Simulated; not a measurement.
Entries from a set of simulations; values are calculated unless marked as measured.

### Pb2C (model cell, started as antifluorite): the cell at rest

The structure is cubic, space group Fm-3m (No. 225). The conventional cell has a = 6.489 Å, b = 6.489 Å, c = 6.489 Å, α = 90.00°, β = 90.00°, γ = 90.00°. Nearest to C lie 8 Pb at 2.81 Å. Pb has 4 C at 2.81 Å nearest. Farther neighbours are not listed.

```xyz
3
Lattice="0.0000 3.2447 3.2447 3.2447 0.0000 3.2447 3.2447 3.2447 0.0000" Properties=species:S:1:pos:R:3 pbc="T T T"
C     0.0000    0.0000    0.0000
Pb    1.6223    1.6223    1.6223
Pb    4.8670    4.8670    4.8670
```

| Item | Value |
| --- | --- |
| method | DFT PBEsol, scalar-relativistic, plane waves, PAW; PAW set soft_1 |
| program | unnamed code |
| settings of one run | cutoff 420 eV, 12×12×12 k-mesh, Methfessel-Paxton occupations, smearing width 0.2 eV, PAW set soft 1 |
| cost | 4 runs, 14 s in all on 4 threads of Arm Neoverse V2, shared host (the runs of this entry) |
| notes | The structure was built from a prototype and need not be the compound’s stable phase. Spin-orbit coupling is left out, which can matter for the heavy elements here. The PAW files were made for PBE and serve the other functionals too. The starting cell was built on a prototype and not taken from a measurement, so the phase need not exist. |
| space group after relaxation (within 0.01 Å) | Fm-3m |
| lattice constant a | 6.489 Å |
| lattice constant b | 6.489 Å |
| lattice constant c | 6.489 Å |
| volume per atom | 22.8 Å³ |

The forces vanish by symmetry and the pressure is 0.000 GPa, within the tolerances set. The cell now holds 22.77 Å³/atom. The relaxation keeps the symmetry of its start, so it says nothing on stability against lower symmetry.

[Logs are printed without paths, hosts, clocks, repeated set-up lines and the standing remarks that a program may print on its own settings, such as how far it seeks lower states.]

[Hosts, paths, dates, database ids (printed as entryN), source tags and the programs' standing remarks are cut or masked in the printed files.]
